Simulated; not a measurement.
# 1T-SnI2 monolayer in a perpendicular field, part 2 of 2

What dipole does a perpendicular field induce in the 1T-SnI2 monolayer, and does the gap follow? A positive field points along +c.

Plane-wave DFT, PBE-D3(BJ), built-in PAW.

So far. Step 2 (Relaxation): The lattice constant a goes from 4.590 to 4.468 Å.

### 3. Atoms held, field 0

A sawtooth potential applies the field, turning back in the middle of the vacuum. With the dipole correction the typed value is the field outside the slab. The induced dipole is small, so the SCF threshold is tight.

The cell differs from the one that the last finished run ended in (c 34.589 → 21.760 Å).

File input.yaml:

```yaml
crystal:
  lattice:
    - [4.4680824553, 0.0, 0.0]
    - [-2.2340412276, 3.8694729125, 0.0]
    - [0.0, 0.0, 21.7600497954]
  atoms:
    - { symbol: I, position: [0.6666666667, 0.3333333333, 0.4136019947] }
    - { symbol: Sn, position: [0.0, 0.0, 0.5] }
    - { symbol: I, position: [0.3333333333, 0.6666666667, 0.5863980053] }
kpoints:
  mp_grid: { grid: [12, 12, 1] }
  band_path:
    path: [[0, 0, 0], [0.5, 0, 0], [0.33333333, 0.33333333, 0], [0, 0, 0]]
    npoints: 16
hamiltonian:
  xc: pbe
  dispersion: d3bj
scf:
  occupations: { method: fermi_dirac, width: 0.02585 }
  convergence: { dr2_threshold: 1.0e-10 }
efield:
  axis: 3
  dipole_correction: true
  ramp_position: 0.97
  ramp_width: 0.06
  amplitude: 0
output:
  dos: { projected: true, e_range: [-6, 5] }
  write_potential: true
  write_density: true
  volumetric_format: npy
  elf: true
```

On the command line:

```sh
dft run input.yaml --threads 2 --pin off --max-ram 3072MiB --backend cpu --events-out ev --progress --plain --runs-dir out
```

Numbers of over 12 decimals in the logs are rounded to 6 here.

What it wrote:

```text
[...]
Crystal: 3 atoms, lattice volume = 376.212 Å³
Basis set: ecut = 420 eV, 7387 PW (Γ)
Bands: 29, of which v1, the nominal top of the filled ones, is band 24 counted from 1 (23 counted from 0)
Symmetry: 6 space group operations
k-points: 19 of 144 (time reversal used)
[...]
SCF iter   1: F=—  HF=-21052.257298 eV  |F-HF|=—  |Δ(HF+E_count)|=         —  Δρ=7.34e-4  dr2=5.26e-3  ethr=1.77e-3  p=0.000 e·Å  D=5.69e-14 V/Å  ΔV_dip=-0.00 eV  dr2_dipole=2.48e-9  V_vac-E_F(+/−)=4.90/4.90 eV  ⟨swp⟩=10.5  Hψ=3110  notcnv=0
efield: sawtooth ramp at fractional position 0.9700 (set: `efield.ramp_position`, or a place that a band, a saddle search or an elastic batch's reference lends), width 0.0600; the density the first Hamiltonian is built on has a dipole p = 0.000 e·Å; the dipole correction subtracts the counter field D = 5.69e-14 V/Å, which shifts the + side's vacuum level by -0.00 eV against the − side's; the planar-averaged density in the ramp window peaks in size at 2.9e-6 e/Å³
[...]
SCF iter   2: F=—  HF=-21052.257267 eV  |F-HF|=—  |Δ(HF+E_count)|=   3.18e-5  Δρ=4.54e-4  dr2=7.79e-4  ethr=1.10e-5  p=0.000 e·Å  D=1.36e-5 V/Å  ΔV_dip=-0.00 eV  dr2_dipole=1.47e-8  V_vac-E_F(+/−)=4.83/4.83 eV  ⟨swp⟩=3.0  Hψ=1298  notcnv=0  defer=19
[...]
SCF iter  10: F=-21052.257667 eV  HF=-21052.257667 eV  |F-HF|=4.37e-11  |Δ(HF+E_count)|=   4.86e-9  Δρ=1.21e-7  dr2=6.77e-11  ethr=1.00e-12  p=-0.000 e·Å  D=-9.80e-8 V/Å  ΔV_dip=0.00 eV  dr2_dipole=4.91e-13  V_vac-E_F(+/−)=4.76/4.76 eV  ⟨swp⟩=10.7  Hψ=2528  notcnv=0
SCF 1 converged in 10 iterations: F = -21052.257667 eV  dr2 = 6.77e-11
[...]
NSCF: frozen V_eff on 49 k-points
efield: sawtooth ramp at fractional position 0.9700 (kept from the solve that this one continues, or follows in the run), width 0.0600; the density the first Hamiltonian is built on has a dipole p = -0.000 e·Å; the dipole correction subtracts the counter field D = -9.80e-8 V/Å, which shifts the + side's vacuum level by +0.00 eV against the − side's; the planar-averaged density in the ramp window peaks in size at 1.2e-6 e/Å³
WARN: The output density's exchange-correlation potential varies sharply where the density is thin. Do not read a vacuum level from v_tot or v_xc, or from such a field of the output density. On a cell that repeats whose density bears no net charge and no dipole along the vacuum's axis use v_es (v_loc + v_h of the components); under efield.dipole_correction with no amplitude use v_es + v_field, which holds any externa [...]
SCF converged after 10 iterations
Free energy (F): -21052.257667 eV
[...]
Internal energy: -21052.257667 eV  (E = F + TS)
E sigma→0 (E₀):  -21052.257667 eV
Fermi energy:    -1.160536 eV
Dipole field:    D = -0.000001 V/Å  (p = -0.000002 e·Å, saw-weighted, corrected)
Work function:   Φ+ = 4.7649 eV   Φ− = 4.7649 eV
Levels:          The Fermi level and band energies are counted from a zero that moves with the ramp; work functions are not
[...]
--- Band table (eV; the first three rows and the last of 19) ---
  k-point 0: bands = [... 20 lower, -3.4420, -3.2628, -3.2628, -2.6117, -0.1461, 0.6902, 0.6902, 3.0189, ... 1 higher]
  k-point 1: bands = [... 20 lower, -3.5602, -3.4410, -3.2320, -2.4075, 0.0795, 0.6458, 0.7599, 3.1402, ... 1 higher]
  k-point 2: bands = [... 20 lower, -3.7820, -3.7370, -3.2368, -2.2571, 0.3163, 0.8767, 0.9268, 3.2798, ... 1 higher]
  k-point 18: bands = [... 20 lower, -5.0244, -3.7367, -3.7367, -2.4726, 1.1302, 1.1302, 1.7807, 4.5822, ... 1 higher]
```

It took 24 s on 2 threads of Arm Neoverse V1, shared host; peak memory 0.69 GiB.

Numbers from this step:

| Item | Value |
| --- | --- |
| dipole along the normal | -1.63e-6 e·Å |
| gap along the path | 2.084 eV |
| smallest direct gap along the path | 2.461 eV |
| ionisation energy, upper face | 5.835 eV |
| electron affinity, upper face | 3.750 eV |
| gap, the smaller of path and mesh | 2.084 eV |

Running mean over a fixed 2.8 Å (it still follows the layers) of the planar mean; the ramp of the sawtooth is left out. The electron's electrostatic potential energy less the Fermi level by z:

| z (Å) | electron's electrostatic potential energy less the Fermi level (eV) |
| --- | --- |
| 3.0 | 4.76 |
| 3.5 | 4.76 |
| 4.0 | 4.76 |
| 4.5 | 4.76 |
| 5.0 | 4.76 |
| 5.5 | 4.75 |
| 6.0 | 4.72 |
| 6.5 | 4.56 |
| 7.0 | 3.93 |
| 7.5 | 2.93 |
| 8.0 | 1.87 |
| 8.5 | 0.672 |
| 9.0 | -0.467 |
| 9.5 | -1.19 |
| 10.0 | -1.36 |
| 10.5 | -1.56 |
| 11.0 | -1.61 |
| 11.5 | -1.47 |
| 12.0 | -1.29 |
| 12.5 | -0.945 |
| 13.0 | 0.0766 |
| 13.5 | 1.24 |
| 14.0 | 2.40 |
| 14.5 | 3.41 |
| 15.0 | 4.31 |
| 15.5 | 4.66 |
| 16.0 | 4.74 |
| 16.5 | 4.76 |
| 17.0 | 4.76 |
| 17.5 | 4.76 |
| 18.0 | 4.76 |
| 18.5 | 4.76 |

The density of states has structure finer than the step of the table below, so its rows give means over 0.2 eV, whole bins alone (the curve runs from -6 to 2.99 eV). Peaks (eV: height): -3.44: 10.6, -2.53: 27.6, -2.36: 9.52, -1.31: 6.41, 2.30: 13.6, 2.57: 14.3.

Table of density of states by energy, zero at the Fermi level of the run, which the smearing sets inside the gap; means over each step:

energy (eV), density of states (states/eV a cell) and a bar:
```
     -4.8        0.0 
     -4.6        0.2 #
     -4.4        2.5 ########
     -4.2        2.9 #########
     -4.0        2.1 #######
     -3.8        2.5 ########
     -3.6        3.7 ############
     -3.4        5.9 ###################
     -3.2        3.7 ############
     -3.0        2.6 ########
     -2.8        2.8 #########
     -2.6        9.5 ##############################
     -2.4        6.9 ######################
     -2.2        4.7 ###############
     -2.0        0.4 #
     -1.8        0.4 #
     -1.6        1.6 #####
     -1.4        3.3 ###########
     -1.2        3.5 ###########
     -1.0        0.1 
     -0.8        0.0 
     -0.6        0.0 
     -0.4        0.0 
     -0.2        0.0 
      0.0        0.0 
      0.2        0.0 
      0.4        0.0 
      0.6        0.0 
      0.8        0.0 
      1.0        0.0 
      1.2        0.3 #
      1.4        0.5 ##
      1.6        1.8 ######
      1.8        4.3 ##############
      2.0        4.2 #############
      2.2        5.5 #################
      2.4        6.5 #####################
      2.6        5.4 #################
      2.8        1.5 #####
```

Projected DOS per atom over height of the atomic layer and energy from the Fermi level. Layers: I Sn I from below.

Ten even steps from '_' (0.00 states/eV) to '@' (3.94 states/eV), each cell a mean:
```
__--__
::@@::
..##..
__--__
______
______
______
______
______
______
--::--
______
--__--
@@__@@
::..::
==::==
::..::
::::::
______
______
______
______
```
Columns: height of the atomic layer (Å) from 9 to 12.8; rows upwards: energy from the Fermi level (eV) from -5.96 to 2.95.

Electronic bands along the path, in eV, zero at the Fermi level of the run, which the smearing sets inside the gap:

| point | band 21 | band 22 | band 23 | band 24 | band 25 | band 26 | band 27 | band 28 |
| --- | --- | --- | --- | --- | --- | --- | --- | --- |
| Γ | -2.28 | -2.10 | -2.10 | -1.45 | 1.01 | 1.85 | 1.85 | 4.18 |
| halfway | -2.85 | -2.57 | -2.13 | -1.23 | 1.57 | 2.26 | 2.44 | 4.45 |
| M | -3.22 | -2.53 | -2.27 | -1.80 | 1.72 | 2.45 | 2.55 | 3.91 |
| halfway | -3.54 | -2.55 | -2.51 | -1.44 | 2.18 | 2.28 | 2.66 | 4.47 |
| K | -3.86 | -2.58 | -2.58 | -1.31 | 2.29 | 2.29 | 2.94 | 5.74 |
| halfway | -2.90 | -2.54 | -2.35 | -1.13 | 1.94 | 2.12 | 2.48 | 4.71 |
| Γ | -2.28 | -2.10 | -2.10 | -1.45 | 1.01 | 1.85 | 1.85 | 4.18 |

Electrostatic potential energy in the ca plane at fractional y = 0.000, with atoms of Sn within 0.2 Å of it. With pseudopotentials it is smooth inside the atoms' cores, unlike the true potential.

Ten even steps from '0' (-13 eV) to '9' (4 eV), each cell a mean:
```
99999999999999999999861189603789999999999999
99999999999999999999873002005789999999999999
99999999999999999999886311257889999999999999
99999999999999999988887766678888999999999999
99999999999999999887778888888777899999999999
99999999999999999876678888887666899999999999
99999999999999999876678888887767899999999999
99999999999999999987778777788778899999999999
99999999999999999998887543467888999999999999
99999999999999999999875100026889999999999999
99999999999999999999862057204789999999999999
99999999999999999999860399902789999999999999
```
Columns run along c (16.0 Å, from fractional 0.09 to 0.82 of the cell; values clipped at the 3rd and 97th percentile), rows up along a (4.5 Å). Atoms in or near the plane, at fractional coordinates: Sn at (0.50, 0.00).

Valence density in the ca plane at fractional y = 0.000, with atoms of Sn within 0.2 Å of it. It is the smooth field of the valence electrons, not physical close to the nuclei.

Ten steps, logarithmic in the rise over the least value, from '0' (0 e/Å³) to '9' (14 e/Å³), each cell a mean:
```
00000000000000000000013689742100000000000000
00000000000000000000012456531100000000000000
00000000000000000000111233211100000000000000
00000000000000000011111111111111000000000000
00000000000000000111211100011121100000000000
00000000000000000112221100011222100000000000
00000000000000000112211100011222100000000000
00000000000000000011111111111111100000000000
00000000000000000001111122111111000000000000
00000000000000000000011344421100000000000000
00000000000000000000012578642100000000000000
00000000000000000000013699852100000000000000
```
Columns run along c (16.0 Å, from fractional 0.09 to 0.82 of the cell), rows up along a (4.5 Å). Atoms in or near the plane, at fractional coordinates: Sn at (0.50, 0.00).

ELF in the ca plane at fractional y = 0.000, with atoms of Sn within 0.2 Å of it. It is the smooth field of the valence electrons, not physical close to the nuclei.

Values, 7 rows by 16 columns, each cell a mean:
```
0.00 0.00 0.00 0.00 0.00 0.01 0.03 0.13 0.27 0.17 0.25 0.04 0.01 0.00 0.00 0.00
0.00 0.00 0.00 0.00 0.00 0.06 0.28 0.31 0.29 0.32 0.28 0.34 0.14 0.01 0.00 0.00
0.00 0.00 0.00 0.00 0.02 0.22 0.64 0.67 0.28 0.17 0.55 0.70 0.40 0.05 0.00 0.00
0.00 0.00 0.00 0.00 0.02 0.29 0.71 0.74 0.34 0.14 0.66 0.75 0.49 0.08 0.00 0.00
0.00 0.00 0.00 0.00 0.01 0.17 0.56 0.59 0.26 0.21 0.46 0.63 0.33 0.04 0.00 0.00
0.00 0.00 0.00 0.00 0.00 0.03 0.16 0.21 0.31 0.32 0.24 0.20 0.07 0.01 0.00 0.00
0.00 0.00 0.00 0.00 0.00 0.00 0.01 0.13 0.24 0.11 0.26 0.03 0.01 0.00 0.00 0.00
```
Columns run along c (16.0 Å, from fractional 0.09 to 0.82 of the cell), rows up along a (4.5 Å). Atoms in or near the plane, at fractional coordinates: Sn at (0.50, 0.00).

The gap is 2.08 eV, with the valence edge 5.83 eV and the conduction edge 3.75 eV under the upper vacuum level. Spin-orbit coupling, left out in this run, matters for the bands of elements this heavy.

### 4. Atoms held, field 0.1 V/Å

Edit input.yaml of step 3 so:

```diff
@@ -25,5 +25,4 @@
   ramp_width: 0.06
-  amplitude: 0
+  amplitude: 0.1
 output:
-  dos: { projected: true, e_range: [-6, 5] }
   write_potential: true
@@ -31,2 +30 @@
   volumetric_format: npy
-  elf: true
```

What it wrote:

```text
[...]
Crystal: 3 atoms, lattice volume = 376.212 Å³
Basis set: ecut = 420 eV, 7387 PW (Γ)
Bands: 29, of which v1, the nominal top of the filled ones, is band 24 counted from 1 (23 counted from 0)
Symmetry: 6 space group operations
k-points: 19 of 144 (time reversal used)
[...]
k-point 0: bands = [... 20 lower, -3.4436, -3.2622, -3.2622, -2.6120, -0.1467, 0.6897, 0.6897, 2.8435, ... 1 higher]
  k-point 1: bands = [... 20 lower, -3.5612, -3.4409, -3.2319, -2.4078, 0.0790, 0.6452, 0.7595, 2.9303, ... 1 higher]
  k-point 2: bands = [... 20 lower, -3.7828, -3.7369, -3.2370, -2.2575, 0.3156, 0.8761, 0.9263, 3.1120, ... 1 higher]
  k-point 18: bands = [... 20 lower, -5.0249, -3.7441, -3.7300, -2.4730, 1.1295, 1.1297, 1.7802, 4.5736, ... 1 higher]
[key lines of the parts left out:]
SCF converged after 11 iterations
Free energy (F): -21052.260424 eV
Fermi energy:    -1.160998 eV
Dipole field:    D = 0.026515 V/Å  (p = 0.055127 e·Å, saw-weighted, corrected)
```

Run time: 24 s. Hardware: 2 threads; peak memory 0.63 GiB.

The dipole is 0.0551 e·Å, and the gap 2.084 eV.

### 5. Atoms held, field -0.1 V/Å

Edit input.yaml of step 4 so:

```diff
@@ -25,3 +25,3 @@
   ramp_width: 0.06
-  amplitude: 0.1
+  amplitude: -0.1
 output:
```

What it wrote:

```text
[...]
Crystal: 3 atoms, lattice volume = 376.212 Å³
Basis set: ecut = 420 eV, 7387 PW (Γ)
Bands: 29, of which v1, the nominal top of the filled ones, is band 24 counted from 1 (23 counted from 0)
Symmetry: 6 space group operations
k-points: 19 of 144 (time reversal used)
[...]
k-point 0: bands = [... 20 lower, -3.4436, -3.2622, -3.2622, -2.6120, -0.1467, 0.6897, 0.6897, 2.8435, ... 1 higher]
  k-point 1: bands = [... 20 lower, -3.5612, -3.4409, -3.2319, -2.4078, 0.0790, 0.6452, 0.7595, 2.9303, ... 1 higher]
  k-point 2: bands = [... 20 lower, -3.7828, -3.7369, -3.2370, -2.2575, 0.3156, 0.8761, 0.9263, 3.1120, ... 1 higher]
  k-point 18: bands = [... 20 lower, -5.0249, -3.7441, -3.7300, -2.4730, 1.1295, 1.1297, 1.7802, 4.5736, ... 1 higher]
[key lines of the parts left out:]
SCF converged after 11 iterations
Free energy (F): -21052.260424 eV
Fermi energy:    -1.160998 eV
Dipole field:    D = -0.026515 V/Å  (p = -0.055127 e·Å, saw-weighted, corrected)
```

Elapsed: 24 s, on 2 threads; peak memory 0.63 GiB.

The dipole is -0.0551 e·Å, and the gap 2.084 eV.

### 6. Response, atoms held

This step: plane-wave DFT, PBE-D3(BJ), built-in PAW; response to a field along the normal, atoms held.

The dipoles give the slope, and the difference of two potentials shows where the field is screened.

Numbers from this step:

```yaml
equivalent_conductor_thickness_p_eps_0ae: 5.770 Å
distance_between_the_outer_atoms: 3.760 Å
```

The dipole of the cell by applied field:

| applied field (V/Å) | dipole of the cell (e·Å) |
| --- | --- |
| -0.1000 | -0.0551 |
| 0.0000 | -1.6e-6 |
| 0.1000 | 0.0551 |

Local field over the applied field, running mean. From the potentials at -0.1 and 0.1 V/Å; running mean over 2.5 Å. Table of local field over applied field by z:

| z (Å) | local field over applied field |
| --- | --- |
| 4.5 | 0.999 |
| 5.0 | 0.996 |
| 5.5 | 0.987 |
| 6.0 | 0.962 |
| 6.5 | 0.904 |
| 7.0 | 0.793 |
| 7.5 | 0.639 |
| 8.0 | 0.468 |
| 8.5 | 0.304 |
| 9.0 | 0.172 |
| 9.5 | 0.101 |
| 10.0 | 0.0768 |
| 10.5 | 0.0703 |
| 11.0 | 0.0686 |
| 11.5 | 0.0725 |
| 12.0 | 0.0851 |
| 12.5 | 0.128 |
| 13.0 | 0.230 |
| 13.5 | 0.380 |
| 14.0 | 0.551 |
| 14.5 | 0.717 |
| 15.0 | 0.853 |
| 15.5 | 0.938 |
| 16.0 | 0.977 |
| 16.5 | 0.992 |
| 17.0 | 0.997 |
| 17.5 | 0.999 |

Electrons, planar mean, per unit field. Induced electron density against z:

| z (Å) | induced electron density (e/Å³ per V/Å) |
| --- | --- |
| 4.06 | 1.9e-6 |
| 4.50 | 5.5e-6 |
| 4.79 | 1.1e-5 |
| 5.22 | 3.1e-5 |
| 5.51 | 6.0e-5 |
| 5.95 | 1.6e-4 |
| 6.24 | 2.9e-4 |
| 6.67 | 6.8e-4 |
| 6.96 | 0.00116 |
| 7.40 | 0.00229 |
| 7.69 | 0.00306 |
| 8.12 | 0.00296 |
| 8.41 | 0.00185 |
| 8.85 | 0.00130 |
| 9.28 | 1.6e-4 |
| 9.57 | 3.0e-4 |
| 10.01 | -2.0e-4 |
| 10.30 | -4.4e-4 |
| 10.73 | -2.5e-4 |
| 11.03 | 2.5e-4 |
| 11.46 | 4.4e-4 |
| 11.75 | 2.0e-4 |
| 12.19 | -3.0e-4 |
| 12.48 | -1.6e-4 |
| 12.91 | -0.00130 |
| 13.35 | -0.00185 |
| 13.64 | -0.00296 |
| 14.07 | -0.00306 |
| 14.36 | -0.00229 |
| 14.80 | -0.00116 |
| 15.09 | -6.8e-4 |
| 15.52 | -2.9e-4 |
| 15.81 | -1.6e-4 |
| 16.25 | -6.0e-5 |
| 16.54 | -3.1e-5 |
| 16.97 | -1.1e-5 |
| 17.26 | -5.5e-6 |
| 17.70 | -1.9e-6 |

The smaller of the gaps on the path and on the k-mesh, counted as 0 under 0.03 eV. The gap stays at 2.08 eV for applied field from -0.1 to 0.1 V/Å.

By hand: between -0.1 and 0.1 V/Å the dipole changes by 0.1103 e·Å, a slope of 0.5513 e·Å²/V. A perfect conductor of thickness t has p = ε₀AEt, so t = 180.95 × 0.5513 / 17.289 = 5.77 Å (e/ε₀ = 180.95 V·Å, A in Å²).

The induced dipole is that of a conductor 5.77 Å thick.

### 7. Outcome

```yaml
gap_without_field: 2.08 eV
ionisation_energy_upper_face: 5.83 eV
electron_affinity_upper_face: 3.75 eV
equivalent_conductor_thickness_atoms_held: 5.77 Å
```

What this shows: The induced dipole equals that of a perfect conductor 5.77 Å thick, while the outer atoms lie 3.76 Å apart; an out-of-plane ε follows only once a thickness t is chosen, by 1 − 1/ε = 5.77 Å / t. The gap stays within 0.01 eV of 2.08 eV over the fields run, up to 0.1 V/Å in size. Semilocal functionals give gaps that are too small, and excitons are not included. Spin-orbit coupling is left out, which matters for the bands of elements this heavy.

[Logs are printed without paths, hosts, clocks, repeated set-up lines and the standing remarks that a program may print on its own settings, such as how far it seeks lower states.]

[Hosts, paths, dates, database ids (printed as entryN), source tags and the programs' standing remarks are cut or masked in the printed files.]

[Maps of the electrostatic potential energy from the program leave out the sawtooth potential of an applied field or a dipole correction, so their vacuum need not be flat; planar profiles and work functions include it.]

[The density of states shown here was stored with 400 of the rows of the run's finer table, so its peaks can read low, often by over a quarter, or be missed, and its means over a window can be off by a tenth or more.]
